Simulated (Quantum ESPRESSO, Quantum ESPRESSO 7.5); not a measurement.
# F-CC-F chair, 1 layer, stepped through the field along the normal

Wanted: a table for F-CC-F chair, 1 layer against the field along the normal, and what can be fitted to it.

Calculated with Quantum ESPRESSO 7.5; plane-wave DFT, PBE, GBRV ultrasoft pseudopotentials (geometry by pw.x at PBE-D3(BJ), GBRV ultrasoft).

### Step 1. The structure

The cell holds 4 atoms: 2 F and 2 C. Cell: a = 2.508 Å, b = 2.508 Å, c = 20.167 Å, α = 90.0°, β = 90.0°, γ = 120.0°. Vacuum lies along c.

Set-up: Cell and atoms are relaxed without a field with a D3(BJ) correction and then held. Sawtooth field with dipole correction, 17 Å of vacuum in the starting cell, Fermi-Dirac smearing of 0.002 Ry; bands along a path at each field.

Members -0.05, 0.1, -0.1, 0.2, -0.2, 0.3 and -0.3 took the same steps and show in the table alone.

This sheet is a model structure: its symmetry is held, and its stability is not tested here.

### Step 2. Relaxing cell and ions of the reference

What the set-up leaves free in this member is relaxed.

Input file ref.relax.in:

```
&control
  prefix = 'ref.relax'
  outdir = './out'
  pseudo_dir = './pseudo'
  nstep = 80
  forc_conv_thr = 0.0004
  calculation = 'vc-relax'
  etot_conv_thr = 1e-06
/
&system
  ibrav = 0
  nat = 4
  ntyp = 2
  ecutwfc = 50
  ecutrho = 250
  vdw_corr = 'grimme-d3'
  dftd3_version = 4
  occupations = 'smearing'
  smearing = 'fd'
  degauss = 0.004
/
&electrons
  conv_thr = 1e-09
  mixing_beta = 0.4
  electron_maxstep = 120
  mixing_mode = 'plain'
/
&ions
/
&cell
  cell_dofree = '2Dxy'
  press_conv_thr = 0.3
/
ATOMIC_SPECIES
  F   18.9984  f_pbe_v1.4.uspp.F.UPF
  C   12.0110  c_pbe_v1.2.uspp.F.UPF
CELL_PARAMETERS angstrom
  2.50800000000000 0.00000000000000 0.00000000000000
  -1.25400000000000 2.17199171269137 0.00000000000000
  0.00000000000000 0.00000000000000 20.16666666666667
ATOMIC_POSITIONS crystal
  F   0.666666666700 0.333333333300 0.421487603306
  C   0.666666666700 0.333333333300 0.487438016529
  C   0.333333333300 0.666666666700 0.512561983471
  F   0.333333333300 0.666666666700 0.578512396694
K_POINTS automatic
  12 12 1 0 0 0
```

Started as:

```bash
$ OMP_NUM_THREADS=1 mpirun -n 4 pw.x -nk 4 -in ref.relax.in > ref.relax.out
```

Output:

```text
Program PWSCF v.7.5 starts
[citation notice left out]

     Parallel version (MPI & OpenMP), running on       4 processor cores
     Number of MPI processes:                 4
     Threads/MPI process:                     1

     MPI processes distributed on     1 nodes
[...]
Current dimensions of program PWSCF are:
     Max number of different atomic species (ntypx) = 10
     Max number of k-points (npk) =  40000
     Max angular momentum in pseudopotentials (lmaxx) =  4
     Message from routine setup:
     using ibrav=0 with symmetry is DISCOURAGED, use correct ibrav instead

     K-points division:     npool     =       4
     Subspace diagonalization in iterative solution of the eigenvalue problem:
     a serial algorithm will be used

     G-vector sticks info
     --------------------
     sticks:   dense  smooth     PW     G-vecs:    dense   smooth      PW
     Sum         379     313     97                49325    35511    6181

     Using Slab Decomposition

     bravais-lattice index     =            0
     lattice parameter (alat)  =       4.7394  a.u.
     unit-cell volume          =     741.3383 (a.u.)^3
     number of atoms/cell      =            4
     number of atomic types    =            2
     number of electrons       =        22.00
     number of Kohn-Sham states=           15
     kinetic-energy cutoff     =      50.0000  Ry
     charge density cutoff     =     250.0000  Ry
     scf convergence threshold =      1.0E-09
     mixing beta               =       0.4000
     number of iterations used =            8  plain     mixing
     energy convergence thresh.=      1.0E-06
     force convergence thresh. =      4.0E-04
     press convergence thresh. =      3.0E-01
     Exchange-correlation= SLA  PW   PBE  PBE
                           (   1   4   3   4   0   0   0)
     nstep                     =           80

     celldm(1)=   4.739433  celldm(2)=   0.000000  celldm(3)=   0.000000
     celldm(4)=   0.000000  celldm(5)=   0.000000  celldm(6)=   0.000000

     crystal axes: (cart. coord. in units of alat)
               a(1) = (   1.000000   0.000000   0.000000 )
               a(2) = (  -0.500000   0.866025   0.000000 )
               a(3) = (   0.000000   0.000000   8.040936 )

     reciprocal axes: (cart. coord. in units 2 pi/alat)
               b(1) = (  1.000000  0.577350 -0.000000 )
               b(2) = (  0.000000  1.154701  0.000000 )
               b(3) = (  0.000000 -0.000000  0.124364 )

     PseudoPot. # 1 for F  read from file:
     ./pseudo/f_pbe_v1.4.uspp.F.UPF
     Pseudo is Ultrasoft, Zval =  7.0
     Generated by new atomic code, or converted to UPF format
     Using radial grid of  799 points,  4 beta functions with:
                l(1) =   0
                l(2) =   0
                l(3) =   1
                l(4) =   1
     Q(r) pseudized with  8 coefficients,  rinner =    0.950   0.950   0.950

     PseudoPot. # 2 for C  read from file:
     ./pseudo/c_pbe_v1.2.uspp.F.UPF
     Pseudo is Ultrasoft + core correction, Zval =  4.0
     Generated by new atomic code, or converted to UPF format
     Using radial grid of  721 points,  4 beta functions with:
                l(1) =   0
                l(2) =   0
                l(3) =   1
                l(4) =   1
     Q(r) pseudized with  8 coefficients,  rinner =    1.100   1.100   1.100

     atomic species   valence    mass     pseudopotential
     F                 7.00    18.99840     F ( 1.00)
     C                 4.00    12.01100     C ( 1.00)

     12 Sym. Ops., with inversion, found

   Cartesian axes

     site n.     atom                  positions (alat units)
         1        F      tau(   1) = (   0.5000000   0.2886751   3.3891547  )
         2        C      tau(   2) = (   0.5000000   0.2886751   3.9194577  )
         3        C      tau(   3) = (  -0.0000000   0.5773503   4.1214779  )
         4        F      tau(   4) = (  -0.0000000   0.5773503   4.6517810  )

     --------------------------------------------
     DFT-D3 Dispersion Correction (3-body terms):
     --------------------------------------------
       Reference C6 values for interpolation:

         atom   Coordination number   C6
         C          0.000            98.23
         C          0.987            86.49
         C          1.998            58.72
         C          2.999            51.56
         C          3.984            36.41
         F          0.000            19.38
         F          0.998            14.27

       Values used:

         atom   Coordination number  R0_AB[au]  C6      C8
         F          1.168            2.173     14.29    244.52
         C          4.356            2.750     36.43   1053.56
         C          4.356            2.750     36.43   1053.56
         F          1.168            2.173     14.29    244.52

         Molecular C6 ( Ry / a.u.^6 ) =       378.09

     number of k points=    19  Fermi-Dirac smearing, width (Ry)=  0.0040
                       cart. coord. in units 2pi/alat
        k(    1) = (   0.0000000   0.0000000   0.0000000), wk =   0.0138889
        k(    2) = (   0.0000000   0.0962250   0.0000000), wk =   0.0833333
        k(    3) = (   0.0000000   0.1924501   0.0000000), wk =   0.0833333
        k(    4) = (   0.0000000   0.2886751   0.0000000), wk =   0.0833333
        k(    5) = (   0.0000000   0.3849002   0.0000000), wk =   0.0833333
        k(    6) = (   0.0000000   0.4811252   0.0000000), wk =   0.0833333
        k(    7) = (   0.0000000  -0.5773503   0.0000000), wk =   0.0416667
        k(    8) = (   0.0833333   0.1443376   0.0000000), wk =   0.0833333
        k(    9) = (   0.0833333   0.2405626   0.0000000), wk =   0.1666667
        k(   10) = (   0.0833333   0.3367877   0.0000000), wk =   0.1666667
[...]
k(   19) = (   0.3333333   0.5773503   0.0000000), wk =   0.0277778

     Dense  grid:    49325 G-vectors     FFT dimensions: (  24,  24, 192)

     Smooth grid:    35511 G-vectors     FFT dimensions: (  24,  24, 180)

     Estimated max dynamical RAM per process >      48.88 MB

     Estimated total dynamical RAM >     159.41 MB

     Initial potential from superposition of free atoms

     starting charge      21.9999, renormalised to      22.0000

     negative rho (up, down):  2.361E-04 0.000E+00
     Starting wfcs are   16 randomized atomic wfcs

     total cpu time spent up to now is        2.1 secs

     per-process dynamical memory:    44.0 Mb

     Self-consistent Calculation

     iteration #  1     ecut=    50.00 Ry     beta= 0.40
     Davidson diagonalization with overlap
[...]
hartree contribution      =     584.85564444 Ry
     xc contribution           =     -25.91836843 Ry
     ewald contribution        =     479.44835304 Ry
     DFT-D3 Dispersion         =      -0.02199060 Ry

     convergence has been achieved in   7 iterations

     negative rho (up, down):  8.545E-05 0.000E+00

     Forces acting on atoms (cartesian axes, Ry/au):

     atom    1 type  1   force =    -0.00000000    0.00000000    0.01135178
     atom    2 type  2   force =    -0.00000000   -0.00000000   -0.01423184
     atom    3 type  2   force =     0.00000000    0.00000000    0.01423184
     atom    4 type  1   force =     0.00000000    0.00000000   -0.01135178

     Total force =     0.025745     Total SCF correction =     0.000168

     Computing stress (Cartesian axis) and pressure

     negative rho (up, down):  8.545E-05 0.000E+00
          total   stress  (Ry/bohr**3)                   (kbar)     P=       13.34
   0.00017390   0.00000000   0.00000000           25.58        0.00        0.00
   0.00000000   0.00017390   0.00000000            0.00       25.58        0.00
  -0.00000000  -0.00000000  -0.00007567           -0.00       -0.00      -11.13

     Energy error            =      5.2E-03 Ry
     Gradient error          =      1.4E-02 Ry/Bohr
     Cell gradient error     =      2.6E+01 kbar

     number of scf cycles    =   3
     number of bfgs steps    =   2

     enthalpy           old  =    -120.1449592883 Ry
     enthalpy           new  =    -120.1501789043 Ry

     CASE: enthalpy          _new < enthalpy          _old

     new trust radius        =       0.0540270888 bohr
     new conv_thr            =       0.0000000004 Ry

     new unit-cell volume =    782.86402 a.u.^3 (   116.00848 Ang^3 )
     density =      0.88773 g/cm^3

CELL_PARAMETERS (angstrom)
   2.577285266   0.000000000   0.000000000
  -1.288642633   2.231994513   0.000000000
   0.000000000   0.000000000  20.166666667

ATOMIC_POSITIONS (crystal)
F                0.6666666667        0.3333333333        0.4191410263
C                0.6666666667        0.3333333333        0.4876120152
C                0.3333333333        0.6666666667        0.5123879848
F                0.3333333333        0.6666666667        0.5808589737

[...]
NEW-OLD atomic charge density approx. for the potential
     New effective cutoffs (rho, wfc):  249.06   49.86

     negative rho (up, down):  1.138E-04 0.000E+00

     total cpu time spent up to now is       15.1 secs

     per-process dynamical memory:    49.0 Mb

[...]
!    total energy              =    -120.15211473 Ry
[...]
Total force =     0.015295     Total SCF correction =     0.000098
[...]
number of bfgs steps    =   3
[...]
new trust radius        =       0.0324549336 bohr
[...]
!    total energy              =    -120.15262691 Ry
[...]
Total force =     0.011170     Total SCF correction =     0.000062
[...]
number of bfgs steps    =   4
[...]
new trust radius        =       0.0131061014 bohr
[...]
!    total energy              =    -120.15272787 Ry
[...]
Total force =     0.002535     Total SCF correction =     0.000034
[...]
number of bfgs steps    =   5
[...]
new trust radius        =       0.0013848807 bohr
[...]
!    total energy              =    -120.15273150 Ry
[...]
Total force =     0.000310     Total SCF correction =     0.000008
[...]
number of bfgs steps    =   6
[...]
new trust radius        =       0.0004513662 bohr
[...]
!    total energy              =    -120.15273162 Ry
[...]
Total force =     0.000009     Total SCF correction =     0.000001
[...]
Self-consistent Calculation

     iteration #  1     ecut=    50.00 Ry     beta= 0.40
     Davidson diagonalization with overlap
     c_bands:  1 eigenvalues not converged
     c_bands:  1 eigenvalues not converged
     c_bands:  2 eigenvalues not converged
     c_bands:  1 eigenvalues not converged
     ethr =  1.00E-06,  avg # of iterations = 17.1

     negative rho (up, down):  1.561E-04 0.000E+00

     total cpu time spent up to now is       33.8 secs

     total energy              =    -120.14132636 Ry
     estimated scf accuracy    <       0.20364728 Ry

[...]
iteration # 11     ecut=    50.00 Ry     beta= 0.40
[...]
negative rho (up, down):  9.605E-05 0.000E+00

[...]
End of self-consistent calculation

          k = 0.0000 0.0000 0.0000 (  4813 PWs)   bands (ev):

   -29.7311 -29.2283 -20.5505 -13.1503 -10.1566  -8.3935  -8.3935  -7.2128
    -7.2128  -4.2499  -4.2499  -1.1149   3.1460   3.1460   3.2061

          k =-0.0000 0.0929 0.0000 (  4823 PWs)   bands (ev):

   -29.6696 -29.1842 -20.4433 -13.0924 -10.2078  -8.8644  -8.5467  -7.3369
    -7.2384  -4.7011  -4.4117  -0.7515   3.1848   3.4287   3.6064

          k =-0.0000 0.1858 0.0000 (  4797 PWs)   bands (ev):

   -29.4972 -29.0623 -20.1224 -12.9399 -10.4470  -9.9630  -8.9429  -7.6656
    -7.3170  -5.6532  -4.7664  -0.0701   3.3072   4.0150   4.3403

          k =-0.0000 0.2787 0.0000 (  4778 PWs)   bands (ev):

   -29.2492 -28.8928 -19.5898 -12.8269 -11.6025 -10.4817  -9.4401  -8.0655
    -7.4348  -6.6654  -5.1264   0.5065   3.5362   4.9398   5.3507

          k =-0.0000 0.3716 0.0000 (  4744 PWs)   bands (ev):

   -28.9827 -28.7225 -18.8480 -13.6756 -12.1258 -10.7762  -9.8950  -8.4164
    -7.5574  -7.5132  -5.4062   0.8776   3.8581   5.5609   6.6625

          k =-0.0000 0.4645 0.0000 (  4724 PWs)   bands (ev):

   -28.7676 -28.6043 -17.9129 -15.1421 -11.9876 -11.0125 -10.2052  -8.6606
    -8.0613  -7.6483  -5.5799   1.0991   4.1718   5.0331   8.2345

[...]
the Fermi energy is    -2.6294 ev

!    total energy              =    -120.15279732 Ry
     estimated scf accuracy    <          1.4E-12 Ry
     smearing contrib. (-TS)   =      -0.00000000 Ry
     internal energy E=F+TS    =    -120.15279732 Ry

     The total energy is F=E-TS. E is the sum of the following terms:
     one-electron contribution =   -1124.19650739 Ry
     hartree contribution      =     567.60952752 Ry
     xc contribution           =     -25.86929447 Ry
     ewald contribution        =     462.32475677 Ry
     DFT-D3 Dispersion         =      -0.02127975 Ry

     convergence has been achieved in  11 iterations

     negative rho (up, down):  9.605E-05 0.000E+00

     Forces acting on atoms (cartesian axes, Ry/au):

     atom    1 type  1   force =    -0.00000000   -0.00000000    0.00001411
     atom    2 type  2   force =     0.00000000    0.00000000   -0.00002625
     atom    3 type  2   force =    -0.00000000    0.00000000    0.00002625
     atom    4 type  1   force =    -0.00000000    0.00000000   -0.00001411

     Total force =     0.000042     Total SCF correction =     0.000001

     Computing stress (Cartesian axis) and pressure

     negative rho (up, down):  9.605E-05 0.000E+00
          total   stress  (Ry/bohr**3)                   (kbar)     P=       -0.01
   0.00000055  -0.00000000   0.00000000            0.08       -0.00        0.00
  -0.00000000   0.00000055   0.00000000           -0.00        0.08        0.00
   0.00000000   0.00000000  -0.00000123            0.00        0.00       -0.18

[...]
=------------------------------------------------------------------------------=
   JOB DONE.
=------------------------------------------------------------------------------=
```

The job ended after 39 s (4 MPI ranks of Intel Xeon Platinum 8488C (Sapphire Rapids), shared host; peak memory 0.4 GiB).

Step by step:

| step | energy less that of the first step (eV) | largest force (eV/Å) | volume (Å³) |
| --- | --- | --- | --- |
| 1 | 0.0000 | 2.0872 | 109.85 |
| 2 | -0.1177 | 1.5712 | 111.94 |
| 3 | -0.1887 | 0.3659 | 113.78 |
| 4 | -0.2151 | 0.2371 | 116.01 |
| 5 | -0.2220 | 0.1913 | 117.36 |
| 6 | -0.2234 | 0.0429 | 117.91 |
| 7 | -0.2234 | 0.0050 | 117.90 |
| 8 | -0.2234 | 0.0001 | 117.88 |
| 9 | -0.2243 | 0.0007 | 117.88 |

| cell as run | before | after | change |
| --- | --- | --- | --- |
| a (Å) | 2.508 | 2.598 | +3.6 % |
| b (Å) | 2.508 | 2.598 | +3.6 % |

The atoms that moved most (Å, along periodic axes as changes of fractional coordinates times the final cell, across vacuum about the mean position):

| atom | dx | dy | dz | length |
| --- | --- | --- | --- | --- |
| F1 | 0.000 | 0.000 | -0.040 | 0.040 |
| F4 | 0.000 | 0.000 | 0.040 | 0.040 |
| C2 | 0.000 | 0.000 | 0.009 | 0.009 |
| C3 | 0.000 | 0.000 | -0.009 | 0.009 |

 The last row is no step: it is a fresh SCF in the final cell with a new plane-wave basis, -1 meV from the row before.

Numbers from this step:

```
free energy  : -1634.7621 eV
Fermi energy : -2.629 eV
```

(Continued in part 2 of 4.)

[Logs are printed without paths, hosts, clocks, repeated set-up lines and the standing remarks that a program may print on its own settings, such as how far it seeks lower states.]

[Hosts, paths, dates, database ids (printed as entryN), source tags and the programs' standing remarks are cut or masked in the printed files.]

[Maps of the electrostatic potential energy from the unnamed code leave out the sawtooth potential of an applied field or a dipole correction, so their vacuum need not be flat; planar profiles and work functions include it.]
